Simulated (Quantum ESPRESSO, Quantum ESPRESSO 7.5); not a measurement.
**1T-ZrS2, layer by layer**

Wanted: polarisability and band edges of 1T-ZrS2, layer by layer.

Program: Quantum ESPRESSO 7.5. Level of theory: plane-wave DFT, PBE, GBRV ultrasoft pseudopotentials (geometry by pw.x at PBE-D3(BJ), GBRV ultrasoft). Results are calculated unless marked as measured.

## Step 1: The starting structure

The cell holds 3 atoms: 2 S and 1 Zr. Its edges and angles: a = 3.680 Å, b = 3.680 Å, c = 20.151 Å, α = 90.0°, β = 90.0°, γ = 120.0°. It derives from ZrS2. Vacuum lies along c.

## Step 2: Variable-cell relaxation, 1 layer

Cell and atoms are relaxed with a D3(BJ) correction; only the in-plane cell moves (cell_dofree = 2Dxy), and the cutoff is raised for the stress.

Input file n1.relax.in:

```
&control
  prefix = 'n1.relax'
  outdir = './out'
  pseudo_dir = './pseudo'
  nstep = 50
  forc_conv_thr = 0.0004
  calculation = 'vc-relax'
  etot_conv_thr = 1e-06
/
&system
  ibrav = 0
  nat = 3
  ntyp = 2
  ecutwfc = 50
  ecutrho = 250
  vdw_corr = 'grimme-d3'
  dftd3_version = 4
  occupations = 'smearing'
  smearing = 'fd'
  degauss = 0.004
/
&electrons
  conv_thr = 1e-09
  mixing_beta = 0.4
  electron_maxstep = 120
  mixing_mode = 'plain'
/
&ions
/
&cell
  cell_dofree = '2Dxy'
  press_conv_thr = 0.3
/
ATOMIC_SPECIES
  S   32.0600  s_pbe_v1.4.uspp.F.UPF
  Zr  91.2240  zr_pbe_v1.uspp.F.UPF
CELL_PARAMETERS angstrom
  3.68000000000000 0.00000000000000 0.00000000000000
  -1.84000000000000 3.18697348592673 0.00000000000000
  0.00000000000000 0.00000000000000 20.15080413016529
ATOMIC_POSITIONS crystal
  S   0.666666666667 0.333333333333 0.421819394655
  Zr  0.000000000000 0.000000000000 0.500000000000
  S   0.333333333333 0.666666666667 0.578180605345
K_POINTS automatic
  12 12 1 0 0 0
```

Launch:

```console
$ OMP_NUM_THREADS=1 mpirun -n 4 pw.x -nk 4 -in n1.relax.in > n1.relax.out
```

What it wrote:

```text
Program PWSCF v.7.5 starts
[citation notice left out]

     Parallel version (MPI & OpenMP), running on       4 processor cores
     Number of MPI processes:                 4
     Threads/MPI process:                     1

     MPI processes distributed on     1 nodes
[...]
Current dimensions of program PWSCF are:
     Max number of different atomic species (ntypx) = 10
     Max number of k-points (npk) =  40000
     Max angular momentum in pseudopotentials (lmaxx) =  4
     Message from routine setup:
     using ibrav=0 with symmetry is DISCOURAGED, use correct ibrav instead

     K-points division:     npool     =       4
     Subspace diagonalization in iterative solution of the eigenvalue problem:
     a serial algorithm will be used

     G-vector sticks info
     --------------------
     sticks:   dense  smooth     PW     G-vecs:    dense   smooth      PW
     Sum         847     673    199               106769    76287   12315

     Using Slab Decomposition

     bravais-lattice index     =            0
     lattice parameter (alat)  =       6.9542  a.u.
     unit-cell volume          =    1594.8331 (a.u.)^3
     number of atoms/cell      =            3
     number of atomic types    =            2
     number of electrons       =        24.00
     number of Kohn-Sham states=           16
     kinetic-energy cutoff     =      50.0000  Ry
     charge density cutoff     =     250.0000  Ry
     scf convergence threshold =      1.0E-09
     mixing beta               =       0.4000
     number of iterations used =            8  plain     mixing
     energy convergence thresh.=      1.0E-06
     force convergence thresh. =      4.0E-04
     press convergence thresh. =      3.0E-01
     Exchange-correlation= SLA  PW   PBE  PBE
                           (   1   4   3   4   0   0   0)
     nstep                     =           50

     celldm(1)=   6.954192  celldm(2)=   0.000000  celldm(3)=   0.000000
     celldm(4)=   0.000000  celldm(5)=   0.000000  celldm(6)=   0.000000

     crystal axes: (cart. coord. in units of alat)
               a(1) = (   1.000000   0.000000   0.000000 )
               a(2) = (  -0.500000   0.866025   0.000000 )
               a(3) = (   0.000000   0.000000   5.475762 )

     reciprocal axes: (cart. coord. in units 2 pi/alat)
               b(1) = (  1.000000  0.577350 -0.000000 )
               b(2) = (  0.000000  1.154701  0.000000 )
               b(3) = (  0.000000 -0.000000  0.182623 )

     PseudoPot. # 1 for S  read from file:
     ./pseudo/s_pbe_v1.4.uspp.F.UPF
     Pseudo is Ultrasoft + core correction, Zval =  6.0
     Generated by new atomic code, or converted to UPF format
     Using radial grid of  907 points,  6 beta functions with:
                l(1) =   0
                l(2) =   0
                l(3) =   1
                l(4) =   1
                l(5) =   2
                l(6) =   2
     Q(r) pseudized with  8 coefficients,  rinner =    1.300   1.300   1.300
                                                       1.300   1.300

     PseudoPot. # 2 for Zr read from file:
     ./pseudo/zr_pbe_v1.uspp.F.UPF
     Pseudo is Ultrasoft + core correction, Zval = 12.0
     Generated by new atomic code, or converted to UPF format
     Using radial grid of  887 points,  6 beta functions with:
                l(1) =   0
                l(2) =   0
                l(3) =   1
                l(4) =   1
                l(5) =   2
                l(6) =   2
     Q(r) pseudized with  6 coefficients,  rinner =    1.200   1.200   1.200
                                                       1.200   1.200

     atomic species   valence    mass     pseudopotential
     S                 6.00    32.06000     S ( 1.00)
     Zr               12.00    91.22400     Zr( 1.00)

     12 Sym. Ops., with inversion, found

   Cartesian axes

     site n.     atom                  positions (alat units)
         1        S      tau(   1) = (   0.5000000   0.2886751   2.3097826  )
         2        Zr     tau(   2) = (   0.0000000   0.0000000   2.7378810  )
         3        S      tau(   3) = (  -0.0000000   0.5773503   3.1659794  )

     --------------------------------------------
     DFT-D3 Dispersion Correction (3-body terms):
     --------------------------------------------
       Reference C6 values for interpolation:

         atom   Coordination number   C6
         S          0.000           268.01
         S          0.995           261.99
         S          1.990           251.62
         Zr         0.000          3645.44
         Zr         1.935          1137.36
         Zr         3.911           917.38

       Values used:

         atom   Coordination number  R0_AB[au]  C6      C8
         S          3.066            3.128    251.62  12327.26
         Zr         9.066            3.836    917.38 152111.45
         S          3.066            3.128    251.62  12327.26

         Molecular C6 ( Ry / a.u.^6 ) =      3828.54

     number of k points=    19  Fermi-Dirac smearing, width (Ry)=  0.0040
                       cart. coord. in units 2pi/alat
        k(    1) = (   0.0000000   0.0000000   0.0000000), wk =   0.0138889
        k(    2) = (   0.0000000   0.0962250   0.0000000), wk =   0.0833333
        k(    3) = (   0.0000000   0.1924501   0.0000000), wk =   0.0833333
        k(    4) = (   0.0000000   0.2886751   0.0000000), wk =   0.0833333
        k(    5) = (   0.0000000   0.3849002   0.0000000), wk =   0.0833333
        k(    6) = (   0.0000000   0.4811252   0.0000000), wk =   0.0833333
        k(    7) = (   0.0000000  -0.5773503   0.0000000), wk =   0.0416667
        k(    8) = (   0.0833333   0.1443376   0.0000000), wk =   0.0833333
        k(    9) = (   0.0833333   0.2405626   0.0000000), wk =   0.1666667
        k(   10) = (   0.0833333   0.3367877   0.0000000), wk =   0.1666667
[...]
k(   19) = (   0.3333333   0.5773503   0.0000000), wk =   0.0277778

     Dense  grid:   106769 G-vectors     FFT dimensions: (  36,  36, 192)

     Smooth grid:    76287 G-vectors     FFT dimensions: (  32,  32, 180)

     Estimated max dynamical RAM per process >     173.86 MB

     Estimated total dynamical RAM >     617.22 MB

     Initial potential from superposition of free atoms

     starting charge      23.9978, renormalised to      24.0000

     negative rho (up, down):  6.034E-02 0.000E+00
     Starting wfcs are   21 randomized atomic wfcs

     total cpu time spent up to now is        2.7 secs

     per-process dynamical memory:    87.9 Mb

     Self-consistent Calculation

[...]
negative rho (up, down):  6.332E-02 0.000E+00

[...]
End of self-consistent calculation

[...]
the Fermi energy is    -2.0089 ev

!    total energy              =    -147.74393596 Ry
     estimated scf accuracy    <          1.2E-10 Ry
     smearing contrib. (-TS)   =      -0.00000066 Ry
     internal energy E=F+TS    =    -147.74393530 Ry

     The total energy is F=E-TS. E is the sum of the following terms:
     one-electron contribution =    -723.78037060 Ry
     hartree contribution      =     361.77248854 Ry
     xc contribution           =     -34.60868141 Ry
     ewald contribution        =     248.92557396 Ry
     DFT-D3 Dispersion         =      -0.05294580 Ry

     convergence has been achieved in   8 iterations

     negative rho (up, down):  6.332E-02 0.000E+00

     Forces acting on atoms (cartesian axes, Ry/au):

     atom    1 type  1   force =    -0.00000000    0.00000000    0.02660424
     atom    2 type  2   force =     0.00000000    0.00000000    0.00000000
     atom    3 type  1   force =     0.00000000   -0.00000000   -0.02660424

     Total force =     0.037624     Total SCF correction =     0.000001

     Computing stress (Cartesian axis) and pressure

     negative rho (up, down):  6.332E-02 0.000E+00
          total   stress  (Ry/bohr**3)                   (kbar)     P=      -10.48
  -0.00005838  -0.00000000   0.00000000           -8.59       -0.00        0.00
  -0.00000000  -0.00005838   0.00000000           -0.00       -8.59        0.00
   0.00000000   0.00000000  -0.00009700            0.00        0.00      -14.27

     Energy error            =      4.8E-03 Ry
     Gradient error          =      2.7E-02 Ry/Bohr
     Cell gradient error     =      8.6E+00 kbar

     number of scf cycles    =   3
     number of bfgs steps    =   2

     enthalpy           old  =    -147.7391749542 Ry
     enthalpy           new  =    -147.7439359625 Ry

     CASE: enthalpy          _new < enthalpy          _old

     new trust radius        =       0.0877273737 bohr
     new conv_thr            =       0.0000000007 Ry

     new unit-cell volume =   1559.19095 a.u.^3 (   231.04826 Ang^3 )
     density =      1.11645 g/cm^3

CELL_PARAMETERS (angstrom)
   3.638646334  -0.000000000   0.000000000
  -1.819323167   3.151160161   0.000000000
   0.000000000   0.000000000  20.150804130

ATOMIC_POSITIONS (crystal)
S                0.6666666667        0.3333333333        0.4270552930
Zr               0.0000000000        0.0000000000        0.5000000000
S                0.3333333333        0.6666666667        0.5729447070

[...]
NEW-OLD atomic charge density approx. for the potential
     New effective cutoffs (rho, wfc):  255.63   51.12

     negative rho (up, down):  6.336E-02 0.000E+00

     total cpu time spent up to now is      106.0 secs

     per-process dynamical memory:    92.6 Mb

[...]
!    total energy              =    -147.74705985 Ry
[...]
Total force =     0.004876     Total SCF correction =     0.000027
[...]
number of bfgs steps    =   3
[...]
new trust radius        =       0.0111570439 bohr
[...]
!    total energy              =    -147.74709872 Ry
[...]
Total force =     0.000746     Total SCF correction =     0.000006
[...]
number of bfgs steps    =   4
[...]
new trust radius        =       0.0015723139 bohr
[...]
!    total energy              =    -147.74710474 Ry
[...]
Total force =     0.000585     Total SCF correction =     0.000001
[...]
number of bfgs steps    =   5
[...]
WARNING: bfgs curvature condition failed, Theta= 0.870
     new trust radius        =       0.0017295453 bohr
[...]
!    total energy              =    -147.74711060 Ry
[...]
Total force =     0.000502     Total SCF correction =     0.000000
[...]
number of bfgs steps    =   6
[...]
new trust radius        =       0.0025943180 bohr
[...]
!    total energy              =    -147.74711836 Ry
[...]
Total force =     0.000432     Total SCF correction =     0.000008
[...]
number of bfgs steps    =   7
[...]
new trust radius        =       0.0038914770 bohr
[...]
!    total energy              =    -147.74712793 Ry
[...]
Total force =     0.000335     Total SCF correction =     0.000003
[...]
number of bfgs steps    =   8
[...]
new trust radius        =       0.0058372155 bohr
[...]
!    total energy              =    -147.74713773 Ry
[...]
Total force =     0.000189     Total SCF correction =     0.000005
[...]
number of bfgs steps    =   9
[...]
new trust radius        =       0.0074822847 bohr
[...]
!    total energy              =    -147.74714226 Ry
[...]
Total force =     0.000002     Total SCF correction =     0.000006
[...]
number of bfgs steps    =  10
[...]
new trust radius        =       0.0000026474 bohr
[...]
Self-consistent Calculation

     iteration #  1     ecut=    50.00 Ry     beta= 0.40
     Davidson diagonalization with overlap
     ethr =  1.00E-06,  avg # of iterations =  1.0

     Threshold (ethr) on eigenvalues was too large:
     Diagonalizing with lowered threshold

     Davidson diagonalization with overlap
     ethr =  2.27E-13,  avg # of iterations =  1.1

     negative rho (up, down):  6.337E-02 0.000E+00

     total cpu time spent up to now is      337.3 secs

     total energy              =    -147.74714226 Ry
     estimated scf accuracy    <          5.7E-11 Ry

     iteration #  2     ecut=    50.00 Ry     beta= 0.40
[...]
negative rho (up, down):  6.337E-02 0.000E+00

[...]
total energy              =    -147.74714226 Ry
     estimated scf accuracy    <          3.1E-11 Ry

     iteration #  3     ecut=    50.00 Ry     beta= 0.40
[...]
negative rho (up, down):  6.337E-02 0.000E+00

[...]
End of self-consistent calculation

          k = 0.0000 0.0000 0.0000 (  9475 PWs)   bands (ev):

   -51.3416 -29.4088 -29.2510 -29.2510 -14.9213 -13.7653  -6.2497  -5.0919
    -5.0919  -3.3584  -2.4760  -2.4760  -0.7895  -0.7895   0.1030   2.7573

          k = 0.0000 0.0971 0.0000 (  9511 PWs)   bands (ev):

   -51.3402 -29.4047 -29.2699 -29.2550 -14.8490 -13.7756  -6.1593  -5.2504
    -5.0489  -3.1865  -2.9479  -2.6811  -0.7211  -0.5389   0.2040   2.3975

          k = 0.0000 0.1941 0.0000 (  9493 PWs)   bands (ev):

   -51.3365 -29.3937 -29.3211 -29.2660 -14.6482 -13.8022  -5.9169  -5.5175
    -4.9441  -3.8834  -3.0492  -2.9347  -0.7897  -0.0514   0.4679   2.0200

          k = 0.0000 0.2912 0.0000 (  9496 PWs)   bands (ev):

   -51.3314 -29.3927 -29.3759 -29.2811 -14.3719 -13.8256  -5.8313  -5.4858
    -4.8473  -4.7583  -3.3274  -2.9645  -0.9907   0.3918   0.7582   2.1247

          k = 0.0000 0.3883 0.0000 (  9530 PWs)   bands (ev):

   -51.3263 -29.4591 -29.3620 -29.2960 -14.1425 -13.7789  -6.1199  -5.4826
    -4.8747  -4.8281  -3.4315  -3.2938  -1.1844   0.7025   1.0092   2.7409

          k = 0.0000 0.4854 0.0000 (  9528 PWs)   bands (ev):

   -51.3225 -29.5080 -29.3507 -29.3069 -14.0792 -13.6197  -6.5642  -5.3919
    -4.8663  -4.6913  -3.6043  -3.4199  -1.3158   0.8975   1.2098   3.0706

[...]
-4.9100  -4.6060  -4.2277  -3
[key lines of the parts left out:]
the Fermi energy is    -1.9479 ev
```

Run time: 6.7 min. Hardware: 4 MPI ranks of Arm Neoverse N1, shared host; peak memory 0.8 GiB; 27 min of CPU time.

Step by step:

| step | energy less that of the first step (eV) | largest force (eV/Å) | volume (Å³) |
| --- | --- | --- | --- |
| 1 | 0.0000 | 1.3670 | 236.33 |
| 2 | -0.0824 | 1.0502 | 234.89 |
| 3 | -0.1472 | 0.6840 | 233.32 |
| 4 | -0.1897 | 0.0886 | 231.05 |
| 5 | -0.1902 | 0.0136 | 230.87 |
| 6 | -0.1903 | 0.0106 | 230.97 |
| 7 | -0.1903 | 0.0091 | 231.07 |
| 8 | -0.1905 | 0.0078 | 231.22 |
| 9 | -0.1906 | 0.0061 | 231.45 |
| 10 | -0.1907 | 0.0034 | 231.79 |
| 11 | -0.1908 | 0.0000 | 232.23 |
| 12 | -0.1908 | 0.0001 | 232.23 |
| 13 | -0.1908 | 0.0001 | 232.23 |

| cell as run | before | after | change |
| --- | --- | --- | --- |
| a (Å) | 3.680 | 3.648 | -0.9 % |
| b (Å) | 3.680 | 3.648 | -0.9 % |

The atoms that moved most (Å, along periodic axes as changes of fractional coordinates times the final cell, across vacuum about the mean position):

| atom | dx | dy | dz | length |
| --- | --- | --- | --- | --- |
| S3 | 0.000 | 0.000 | -0.117 | 0.117 |
| S1 | 0.000 | 0.000 | 0.117 | 0.117 |

The relaxed structure:

```
CELL_PARAMETERS angstrom
3.64792 0.00000 0.00000
-1.82396 3.15919 0.00000
0.00000 0.00000 20.15080
ATOMIC_POSITIONS crystal
S 0.66667 0.33333 0.42765
Zr 0.00000 0.00000 0.50000
S 0.33333 0.66667 0.57235
```

 The last row is no step: it is a fresh SCF in the final cell with a new plane-wave basis, +0 meV from the row before.

Numbers from this step:

```
free energy  : -2010.2023 eV
Fermi energy : -1.948 eV
```

(Part 1 of 7 ends here.)

[Logs are printed without paths, hosts, clocks, repeated set-up lines and the standing remarks that a program may print on its own settings, such as how far it seeks lower states.]

[Hosts, paths, dates, database ids (printed as entryN), source tags and the programs' standing remarks are cut or masked in the printed files.]

[Maps of the electrostatic potential energy from the unnamed code leave out the sawtooth potential of an applied field or a dipole correction, so their vacuum need not be flat; planar profiles and work functions include it.]
